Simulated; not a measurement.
# The stack of 1T-MnS2 under 2H-WSe2, shifted by two thirds of the diagonal between two gates

How do the bands of the stack of 1T-MnS2 under 2H-WSe2, shifted by two thirds of the diagonal follow a displacement field between two gates?

Method: plane-wave DFT, r2SCAN-D4, built-in PAW.

### Step 1. The starting structure

The cell holds 6 atoms: 2 S, 1 Mn, 2 Se and 1 W. Its edges and angles: a = 3.323 Å, b = 3.323 Å, c = 49.798 Å, α = 90.0°, β = 90.0°, γ = 120.0°. Regions: layer 1: 1T-MnS2, 3 atoms (2 S and 1 Mn); layer 2: 2H-WSe2, 3 atoms (2 Se and 1 W). Vacuum lies along c.

### Step 2. Relaxation

The starting cell is a guess, so the in-plane lattice and the atoms are relaxed first, with the slab cut off from its images along the normal.

input.yaml reads:

```yaml
crystal:
  lattice:
    - [3.3229265, 0.0, 0.0]
    - [-1.66146325, 2.8777387639, 0.0]
    - [0.0, 0.0, 49.7979841132]
  atoms:
    - { symbol: S, position: [0.6666666667, 0.3333333333, 0.4056389101] }
    - { symbol: Mn, position: [0.0, 0.0, 0.4318210561], spin: 4.0 }
    - { symbol: S, position: [0.3333333333, 0.6666666667, 0.458003202] }
    - { symbol: Se, position: [0.0, 0.0, 0.5192506612] }
    - { symbol: W, position: [0.6666666667, 0.3333333333, 0.5568058756] }
    - { symbol: Se, position: [0.0, 0.0, 0.5943610899] }
  periodic: [true, true, false]
magnetization:
  spin_polarized: true
kpoints:
  mp_grid: { grid: [12, 12, 1] }
hamiltonian:
  xc: r2scan
  dispersion: d4
scf:
  occupations: { method: fermi_dirac, width: 0.05 }
  convergence: { dr2_threshold: 1.0e-09 }
relax:
  f_tol: 0.004
  max_steps: 90
  cell: {}
output:
  write_potential: true
  write_density: true
  volumetric_format: npy
```

Launch:

```console
dft run input.yaml --threads 4 --pin off --max-ram 12288MiB --backend cpu --events-out ev --progress --plain --runs-dir out
```

Numbers of over 12 decimals in the logs are rounded to 6 here.

Log:

```text
Warning: relax.cell: scf.convergence.dr2_threshold = 1e-9 eV is looser than the 1.59454966939e-10 eV advised for a relaxation that steers and ends on the stress (1e-10 eV for each atom of the cell: 6, times the square of relax.cell.stress_2d_tol = 0.05 N/m over 19.4 Å (the atoms' height at the walk's start and 5 Å past either face), 2.578e-2 GPa, over a crystal's default 0.05). What an SCF threshold leaves in a stress goes as its square root, and in the free energy as the threshold itself, and one threshold admits the most on a small cell: [figures from the program's tests cut] Set scf.convergence.dr2_threshold to 1.59454966939e-10 eV or tighter. [rest of the remark cut]
Engine: dft, x86_64-unknown-linux-gnu
Pseudopotentials: kind: paw
Pseudopotential: S, paw, valence charge 6, recommended cutoff 500 eV (meta_gga), S.paw
Pseudopotential: Mn, paw, valence charge 15, recommended cutoff 500 eV (meta_gga), Mn.paw
Pseudopotential: Se, paw, valence charge 16, recommended cutoff 500 eV (meta_gga), Se.paw
Pseudopotential: W, paw, valence charge 14, recommended cutoff 500 eV (meta_gga), W.paw
Functional definition: r2SCAN
  parameter k0 = 0.174
  parameter k1 = 0.065
  parameter a1 = 4.9479
  exchange = r2scan_x(k0 = k0, k1 = k1, a1 = a1)
  correlation = r2scan_c
Crystal: 6 atoms, lattice volume = 476.194 Å³
Basis set: ecut = 500 eV, 11917 PW (Γ), exchange–correlation on 100×100×1500 points (64 copies of the dense FFT grid, shifted against one another)
Bands: 47, of which v1, the nominal top of the filled ones, is band 37 counted from 1 (36 counted from 0)
Symmetry: 6 space group operations
Space group: P3m1 (ITA 156), of the structure as read, at distance tolerance 7.8e-5 Å
Magnetic group: BNS 156.49 (UNI 1279), of the structure as read, at distance tolerance 7.8e-5 Å
k-points: 19 of 144 (time reversal used)
Non-local potential: S, projectors of the file, l = 0: 2, l = 1: 2, l = 2: 2
Non-local potential: Mn, projectors of the file, l = 0: 3, l = 1: 2, l = 2: 3, l = 3: 1
Non-local potential: Se, projectors of the file, l = 0: 2, l = 1: 2, l = 2: 3, l = 3: 1
Non-local potential: W, projectors of the file, l = 0: 3, l = 1: 2, l = 2: 2, l = 3: 1
PAW form: soft (Blöchl's): semilocal exchange-correlation on the pseudo side does not see the compensation charge
PAW frozen core: S, regenerated for the run's functional (the file was generated under x = pbe(κ = 0.804, μ = 0.219515), c = pbe(β = 0.066725))
PAW frozen core: Mn, regenerated for the run's functional (the file was generated under x = pbe(κ = 0.804, μ = 0.219515), c = pbe(β = 0.066725))
PAW frozen core: Se, regenerated for the run's functional (the file was generated under x = pbe(κ = 0.804, μ = 0.219515), c = pbe(β = 0.066725))
PAW frozen core: W, regenerated for the run's functional (the file was generated under x = pbe(κ = 0.804, μ = 0.219515), c = pbe(β = 0.066725))
PAW one-centre angular grid: S, 302 points (default); XC on 160 Gauss nodes
PAW one-centre angular grid: Mn, 590 points (default); XC on 160 Gauss nodes
PAW one-centre angular grid: Se, 590 points (default); XC on 160 Gauss nodes
PAW one-centre angular grid: W, 590 points (default); XC on 160 Gauss nodes
Starting moments: Σ|m| = 4 μB on 1 of 6 sites
Initial wavefunctions: pseudopotential atomic-orbital guess
Functional: x = r2scan, c = r2scan; τ floored in thin density (d = 2e-4 eV/Å³)
SCF iter   1: F=—  HF=-27073.329231 eV  |F-HF|=—  |Δ(HF+E_count)|=         —  Δρ=1.65e-2 (↑1.65e-2 ↓1.15e-2)  dr2=2.95e0  dr2_τ=2.78e-2  dr2_m=2.52e-1  M=3.060 μB ∫|m|=3.902 μB  β_m=1.00  ethr=3.10e-3  ⟨swp⟩=18.2  Hψ=12232  notcnv=0  defer=10
Mixer restart at iter 1: flushing history
preconditioner: auto → LDOS  [metal: Δε(μ)=0.106 eV  Ē_g=9.316 eV  σ=0.050 eV  W_gap=0.48  n_scr=30 (ndim 8)  ℏωp=10.4 eV  f_vac=0.735  D(μ)=1.08/eV (n_scr^D=10)]
spin=Collinear: LDOS preconditioning applied to the charge; magnetization (m = ρ↑ − ρ↓) channel mixes plain (no charge-response kernel on spin).
SCF iter   2: F=—  HF=-27073.195418 eV  |F-HF|=—  |Δ(HF+E_count)|=   1.34e-1  Δρ=7.39e-3 (↑7.10e-3 ↓7.39e-3)  dr2=8.98e-1  dr2_τ=1.07e-2  dr2_m=5.50e-3  M=3.007 μB ∫|m|=3.917 μB  β_m=1.00  ethr=3.10e-3  ⟨swp⟩=2.9  Hψ=3796  notcnv=0  defer=110  κ⁻¹=1.0e0(r=1)
preconditioner: auto → Resta (q_TF=auto, 1.996 Å⁻¹)  ε∞=2.3  [insulator: Δε(μ)=0.168 eV  Ē_g=9.112 eV  σ=0.050 eV  W_gap=0.67  n_scr=30 (ndim 8)  ℏωp=10.4 eV  f_vac=0.736  D(μ)=0.21/eV (n_scr^D=4)  ε∞_Penn≈2.3  vacuum switching on, ρ_ref=6.0e-3 e/Å³]
spin=Collinear: Resta preconditioning applied to the charge; magnetization (m = ρ↑ − ρ↓) channel mixes plain (no charge-response kernel on spin).
SCF iter   3: F=—  HF=-27073.101326 eV  |F-HF|=—  |Δ(HF+E_count)|=   9.41e-2  Δρ=4.53e-3 (↑4.53e-3 ↓3.43e-3)  dr2=1.62e0  dr2_τ=1.95e-3  dr2_m=8.64e-3  M=3.139 μB ∫|m|=3.847 μB  β_m=1.00  ethr=1.23e-3  ⟨swp⟩=3.2  Hψ=3468  notcnv=0  defer=110  κ⁻¹=4.5e-1(r=2)
SCF iter   4: F=—  HF=-27073.168312 eV  |F-HF|=—  |Δ(HF+E_count)|=   6.70e-2  Δρ=2.87e-3 (↑2.50e-3 ↓2.87e-3)  dr2=1.41e-1  dr2_τ=1.33e-3  dr2_m=3.26e-3  M=3.003 μB ∫|m|=3.824 μB  β_m=1.00  ethr=1.23e-3  ⟨swp⟩=2.7  Hψ=2760  notcnv=0  defer=105  κ⁻¹=3.1e-2(r=3)
SCF iter   5: F=—  HF=-27073.220617 eV  |F-HF|=—  |Δ(HF+E_count)|=         —  Δρ=3.65e-3 (↑2.29e-3 ↓3.65e-3)  dr2=8.31e-2  dr2_τ=1.22e-3  dr2_m=2.15e-2  M=2.999 μB ∫|m|=3.625 μB  β_m=1.00  ethr=1.94e-4  ⟨swp⟩=3.0  Hψ=2895  notcnv=0  defer=105  κ⁻¹=3.1e-2(r=3)
SCF iter   6: F=—  HF=-27073.244339 eV  |F-HF|=—  |Δ(HF+E_count)|=   2.37e-2  Δρ=2.13e-3 (↑1.79e-3 ↓2.13e-3)  dr2=3.63e-2  dr2_τ=5.20e-4  dr2_m=5.27e-3  M=2.998 μB ∫|m|=3.549 μB  β_m=1.00  ethr=1.14e-4  ⟨swp⟩=2.7  Hψ=2695  notcnv=0  defer=105  κ⁻¹=1.4e-3(r=4)
SCF iter   7: F=—  HF=-27073.337962 eV  |F-HF|=—  |Δ(HF+E_count)|=   9.36e-2  Δρ=6.94e-4 (↑5.62e-4 ↓6.94e-4)  dr2=6.10e-2  dr2_τ=8.35e-5  dr2_m=2.79e-4  M=2.976 μB ∫|m|=3.403 μB  β_m=1.00  ethr=4.98e-5  ⟨swp⟩=3.3  Hψ=4098  notcnv=0  defer=104  κ⁻¹=4.5e-4(r=5)
SCF iter   8: F=—  HF=-27073.344138 eV  |F-HF|=—  |Δ(HF+E_count)|=   6.18e-3  Δρ=5.95e-4 (↑4.39e-4 ↓5.95e-4)  dr2=2.39e-2  dr2_τ=4.76e-5  dr2_m=4.80e-4  M=2.981 μB ∫|m|=3.409 μB  β_m=1.00  ethr=4.98e-5  ⟨swp⟩=1.9  Hψ=2471  notcnv=0  defer=105  κ⁻¹=1.1e-4(r=6)
SCF iter   9: F=—  HF=-27073.352448 eV  |F-HF|=—  |Δ(HF+E_count)|=   8.31e-3  Δρ=1.68e-4 (↑1.68e-4 ↓1.61e-4)  dr2=5.18e-4  dr2_τ=8.15e-6  dr2_m=2.21e-5  M=2.990 μB ∫|m|=3.431 μB  β_m=1.00  ethr=3.28e-5  ⟨swp⟩=2.5  Hψ=3454  notcnv=0  defer=105  κ⁻¹=7.1e-5(r=7)
[...]
SCF iter   5: F=—  HF=-27074.051883 eV  |F-HF|=—  |Δ(HF+E_count)|=   2.69e-7  Δρ=1.85e-6 (↑1.29e-6 ↓1.85e-6)  dr2=2.61e-7  dr2_τ=4.11e-9  dr2_m=1.77e-9  M=2.993 μB ∫|m|=3.451 μB  β_m=1.00  ethr=1.13e-9  ⟨swp⟩=1.9  Hψ=2165  notcnv=0  κ⁻¹=4.1e-5(r=4)
SCF iter   6: F=—  HF=-27074.051883 eV  |F-HF|=—  |Δ(HF+E_count)|=   2.93e-7  Δρ=1.21e-6 (↑9.80e-7 ↓1.21e-6)  dr2=1.18e-7  dr2_τ=1.72e-9  dr2_m=3.58e-10  M=2.993 μB ∫|m|=3.451 μB  β_m=1.00  ethr=3.57e-10  ⟨swp⟩=1.8  Hψ=2001  notcnv=0  κ⁻¹=1.1e-5(r=5)
SCF iter   7: F=—  HF=-27074.051883 eV  |F-HF|=—  |Δ(HF+E_count)|=   1.13e-7  Δρ=1.02e-6 (↑8.03e-7 ↓1.02e-6)  dr2=6.33e-8  dr2_τ=1.11e-9  dr2_m=2.70e-10  M=2.993 μB ∫|m|=3.451 μB  β_m=1.00  ethr=1.61e-10  ⟨swp⟩=1.5  Hψ=1911  notcnv=0  κ⁻¹=1.2e-6(r=6)
SCF iter   8: F=—  HF=-27074.051883 eV  |F-HF|=—  |Δ(HF+E_count)|=   8.09e-8  Δρ=8.77e-7 (↑6.70e-7 ↓8.77e-7)  dr2=4.34e-8  dr2_τ=7.84e-10  dr2_m=2.38e-10  M=2.993 μB ∫|m|=3.451 μB  β_m=1.00  ethr=8.67e-11  ⟨swp⟩=1.5  Hψ=2019  notcnv=0  κ⁻¹=7.4e-8(r=7)
SCF iter   9: F=—  HF=-27074.051883 eV  |F-HF|=—  |Δ(HF+E_count)|=   7.92e-8  Δρ=6.74e-7 (↑5.29e-7 ↓6.74e-7)  dr2=2.74e-8  dr2_τ=4.63e-10  dr2_m=1.17e-10  M=2.993 μB ∫|m|=3.451 μB  β_m=1.00  ethr=5.95e-11  ⟨swp⟩=1.3  Hψ=1864  notcnv=0  κ⁻¹=4.7e-8(r=8)
SCF iter  10: F=—  HF=-27074.051883 eV  |F-HF|=—  |Δ(HF+E_count)|=   2.99e-8  Δρ=5.76e-7 (↑4.51e-7 ↓5.76e-7)  dr2=2.04e-8  dr2_τ=3.45e-10  dr2_m=8.82e-11  M=2.993 μB ∫|m|=3.451 μB  β_m=1.00  ethr=3.75e-11  ⟨swp⟩=1.4  Hψ=1880  notcnv=0  κ⁻¹=2.2e-7(r=8)
SCF iter  11: F=—  HF=-27074.051883 eV  |F-HF|=—  |Δ(HF+E_count)|=   8.20e-8  Δρ=5.65e-8 (↑5.65e-8 ↓4.06e-8)  dr2=7.20e-11  dr2_τ=5.15e-13  dr2_m=1.19e-12  M=2.993 μB ∫|m|=3.451 μB  β_m=1.00  ethr=2.79e-11  ⟨swp⟩=1.9  Hψ=2115  notcnv=0  κ⁻¹=1.6e-6(r=8)
SCF iter  12: F=-27074.051883 eV  HF=-27074.051883 eV  |F-HF|=7.20e-10  |Δ(HF+E_count)|=  5.17e-10  Δρ=1.75e-7 (↑1.32e-7 ↓1.75e-7)  dr2=6.93e-10  dr2_τ=2.45e-12  dr2_m=3.23e-12  M=2.993 μB ∫|m|=3.451 μB  ethr=1.00e-12  ⟨swp⟩=11.9  Hψ=13112  notcnv=0
WARN: dispersion: an atom stands within reach of a switch of its C6 between two reference coordination numbers of its element: through that C6 alone, e_disp changes by 0.025 eV or more while the distances to its neighbours run over a stretch of 0.05 Å that contains this geometry (sites counted from 0 in the run's list of atoms or, in a supercell that it derives, in that cell's: here a list of 6) — site 1 (Mn): coordination number 5.053 (about 4.87 to 5.23 with every neighbour 0.05 Å farther or nearer), switch near 5.119 between the references 1.459 (weight 1.00) and 8.780 (weight 0.00), e_disp changing by some 0.05 eV. [rest of the remark cut]
SCF 7 converged in 12 iterations: F = -27074.051883 eV  dr2 = 6.93e-10
relax step   7: F+E_penalty+E_count = -27074.05188332 eV  Δ(F+E_penalty+E_count) = -1.379e-5 eV  max|allowed force component| = 7.094e-4 eV/Å  Δτ_max = 0.0000 Å  P = +0.002 N/m  Ω = 476.381 Å³  fix = [c, alpha, beta]  reactions: c +0.000 N/m  stress off target by 1.86e-3 N/m on what of the cell is left free  SCF on the basis re-selected at this cell (its energy is not comparable with the rows above)  (12 SCF iters)
basis re-selected at this cell: Δ(F+E_penalty+E_count) = -1.379e-5 eV, ΔP = -0.000 N/m vs the last step (what re-selecting the basis moved, of the pressure what is left beyond the Pulay correction that the steps carried, after the strain that the cell walked since its last selection, with what the two solves' SCF thresholds leave and, on support functions, any second-order correction that the steps lacked; it is no m [...]
WARN: The output density's exchange-correlation potential varies sharply where the density is thin. Do not read a vacuum level from v_tot or v_xc, or from such a field of the output density. On a cell that repeats whose density bears no net charge and no dipole along the vacuum's axis use v_es (v_loc + v_h of the components); under efield.dipole_correction with no amplitude use v_es + v_field, which holds any externa [...]
SCF converged after 12 iterations
Stability not checked: this state was not tested for a lower state beside it, because the mixer in use, unlike msr1, does not test its closes by its own steps (another_mixer; see scf.mixing.algorithm and scf.lower_state_search)
Magnetization: 2.9929 μB (37.9965 up, 35.0035 down)
Absolute magnetization: 3.4519 μB (∫|ρ↑−ρ↓|, with the PAW one-centre terms)
Spin contamination: 0.1340 ħ² per cell (⟨S²⟩ above its minimum at these occupations)
Per-site moments (μB) at R_I (Å): [(-0.073263, 0.960781), (2.964994, 0.960781), (-0.071073, 0.960921), (-0.00193086, 1.045441), (-0.00198479, 1.045441), (-0.000305857, 1.045717)]
Free energy (F): -27074.051883 eV
Harris-Foulkes:  -27074.051883 eV  (|F-HF|=7.20e-10)
Internal energy: -27074.049117 eV  (E = F + TS)
E sigma→0 (E₀):  -27074.050500 eV
Entropy (-TS):   -0.002766 eV (-0.461 meV/atom)
Fermi energy:    -5.407218 eV
--- Per-component energies (eV) ---
  E_band       = -2437.623842
  E_kinetic    = 1204.465127
  E_local      = -448438.012393  (includes V_loc(G=0)·N_el)
  E_nonlocal   = -888.746650
  E_hartree    = 223252.565903
  E_xc         = -739.066884
  E_vxc        = -822.177346  (∫ρ·V_xc dr)
  E_paw        = -14971.738939  (= ΣΔE_a)
  E_vpaw       = -42.066840  (= ΣTr[D̂ρ^β])
  E_aug_tail   = -0.000484  (compensation charges beyond the density's cutoff)
  E_vtau       = 43.784537  (kinetic-family band-sum trace: ∫τ·v_τ [+ j·A + Jᵃ·Aᵃ] dr)
  E_ewald      = 213511.849971
  E_disp       = -0.744703  (pairwise vdW)
  E_core_change = -4.620066  (= ΣΔE_core)
  E_smearing   = -0.002766  (= −TS)
  E_closure    = -0.000000  (closes the sum)
  Σ components = -27074.051883   (vs F -27074.051883, Δ=0.00e0)
--- Forces (eV/Å), atoms counted from 1 ---
  atom   1  S      0.00000000     0.00000000    -0.00024891
  atom   2  Mn     0.00000000    -0.00000000    -0.00023930
  atom   3  S      0.00000000    -0.00000000    -0.00070838
  atom   4  Se     0.00000000    -0.00000000     0.00057485
  atom   5  W     -0.00000000     0.00000000     0.00048858
  atom   6  Se     0.00000000    -0.00000000     0.00013949
  max |Σ_I F_I| component: 6.33e-6 eV/Å
--- 2D stress c σ (N/m, compression-positive) ---
        0.001856       0.000000       0.000000
       -0.000000       0.001856      -0.000000
        0.000000      -0.000000       0.000000
  P = ½ c Tr σ = 0.0019 N/m
--- Band table (eV; the first three rows and the last of 38) ---
  k-point 0 ↑: bands = [... 33 lower, -6.8977, -6.8303, -5.7777, -5.7777, -5.5144, -3.6760, -3.6760, -2.4225, ... 6 higher]
  k-point 1 ↑: bands = [... 33 lower, -7.0721, -6.5980, -6.1090, -5.8517, -5.5684, -4.0646, -3.7501, -2.6166, ... 6 higher]
  k-point 2 ↑: bands = [... 33 lower, -7.1095, -6.7913, -6.5008, -6.0975, -5.8705, -4.7580, -3.8892, -3.0652, ... 6 higher]
  k-point 18 ↓: bands = [... 33 lower, -7.8876, -5.4904, -4.3861, -3.9274, -3.9026, -3.8901, -3.3590, -3.3278, ... 6 higher]
  the weakly bound empty levels are not read free of the cell's end (no_gap_told)
--- Relaxed structure (6 steps of the walk, 6 accepted, 1 SCFs on fresh bases) ---
  F+E_penalty+E_count = -27074.05188332 eV   max|allowed force component| = 7.094e-4 eV/Å   (the final SCF, on the basis selected at the relaxed cell)
  cell:  # Å, volume = 476.3811 Å³
    - [3.323580, 0.0, 0]
    - [-1.661790, 2.878304, 0]
    - [0, 0, 49.7979841132]
  atoms:
    - { symbol: S, position: [0.666667, 0.333333, 0.405742] }
    - { symbol: Mn, position: [-1.7672439478133608e-17, -1.2335811384544433e-17, 0.432254] }
    - { symbol: S, position: [0.333333, 0.666667, 0.458777] }
    - { symbol: Se, position: [-1.1079104889033556e-17, -1.2335811384544444e-17, 0.523115] }
    - { symbol: W, position: [0.666667, 0.333333, 0.556362] }
    - { symbol: Se, position: [-2.7593076562593655e-17, -1.2335811384544443e-17, 0.589630] }
```

Wall time 8.5 min (4 threads of Intel Xeon 6975P-C (Granite Rapids), shared host); peak memory 2.5 GiB; 32 min of CPU time.

Step by step:

| step | energy less that of the first step (eV) | largest force component (eV/Å) | volume (Å³) |
| --- | --- | --- | --- |
| 1 | 0.0000 | 2.9790 | 476.19 |
| 2 | -0.6899 | 0.3187 | 474.21 |
| 3 | -0.6961 | 0.1252 | 478.90 |
| 4 | -0.6983 | 0.0126 | 477.00 |
| 5 | -0.6984 | 0.0081 | 476.14 |
| 6 | -0.6984 | 0.0007 | 476.38 |
| 7* | -0.6984 | 0.0007 | 476.38 |

Relaxation steps marked * repeat the geometry before them on a plane-wave basis chosen anew for their cell, so energy and pressure can jump there.

Forces are held to the 6 operations that the run works with; a distortion that breaks them can't arise in this run.

| cell as run | before | after | change |
| --- | --- | --- | --- |
| a (Å) | 3.323 | 3.324 | +0.0 % |
| b (Å) | 3.323 | 3.324 | +0.0 % |

The atoms that moved most (Å, along periodic axes as changes of fractional coordinates times the final cell, across vacuum about the mean position):

| atom | dx | dy | dz | length |
| --- | --- | --- | --- | --- |
| Se6 | 0.000 | 0.000 | -0.236 | 0.236 |
| Se4 | 0.000 | 0.000 | 0.192 | 0.192 |
| S3 | 0.000 | 0.000 | 0.039 | 0.039 |
| W5 | 0.000 | 0.000 | -0.022 | 0.022 |
| Mn2 | 0.000 | 0.000 | 0.022 | 0.022 |
| S1 | 0.000 | 0.000 | 0.005 | 0.005 |

The relaxed structure:

```xyz
6
Lattice="3.3236 0.0000 0.0000 -1.6618 2.8783 0.0000 0.0000 0.0000 49.7980" Properties=species:S:1:pos:R:3
S     1.6618    0.9594   20.2052
Mn    0.0000    0.0000   21.5254
S     0.0000    1.9189   22.8462
Se    0.0000    0.0000   26.0501
W     1.6618    0.9594   27.7057
Se    0.0000    0.0000   29.3624
```

Numbers from this step:

- energy at zero smearing: -27074.0505 eV
- total moment: 2.993 μB
- site moments: -0.07326, 2.965, -0.07107, -0.001931, -0.001985, -3.06e-4 μB

Site moment by atom:

| atom | site moment (μB) |
| --- | --- |
| S1 | -0.07 |
| Mn2 | 2.96 |
| S3 | -0.07 |
| Se4 | 0.00 |
| W5 | 0.00 |
| Se6 | 0.00 |

The lattice constant a goes from 3.323 to 3.324 Å.

(Part 1 of 4 ends here.)

[Logs are printed without paths, hosts, clocks, repeated set-up lines and the standing remarks that a program may print on its own settings, such as how far it seeks lower states.]

[Hosts, paths, dates, database ids (printed as entryN), source tags and the programs' standing remarks are cut or masked in the printed files.]

[Maps of the electrostatic potential energy from the program leave out the sawtooth potential of an applied field or a dipole correction, so their vacuum need not be flat; planar profiles and work functions include it.]
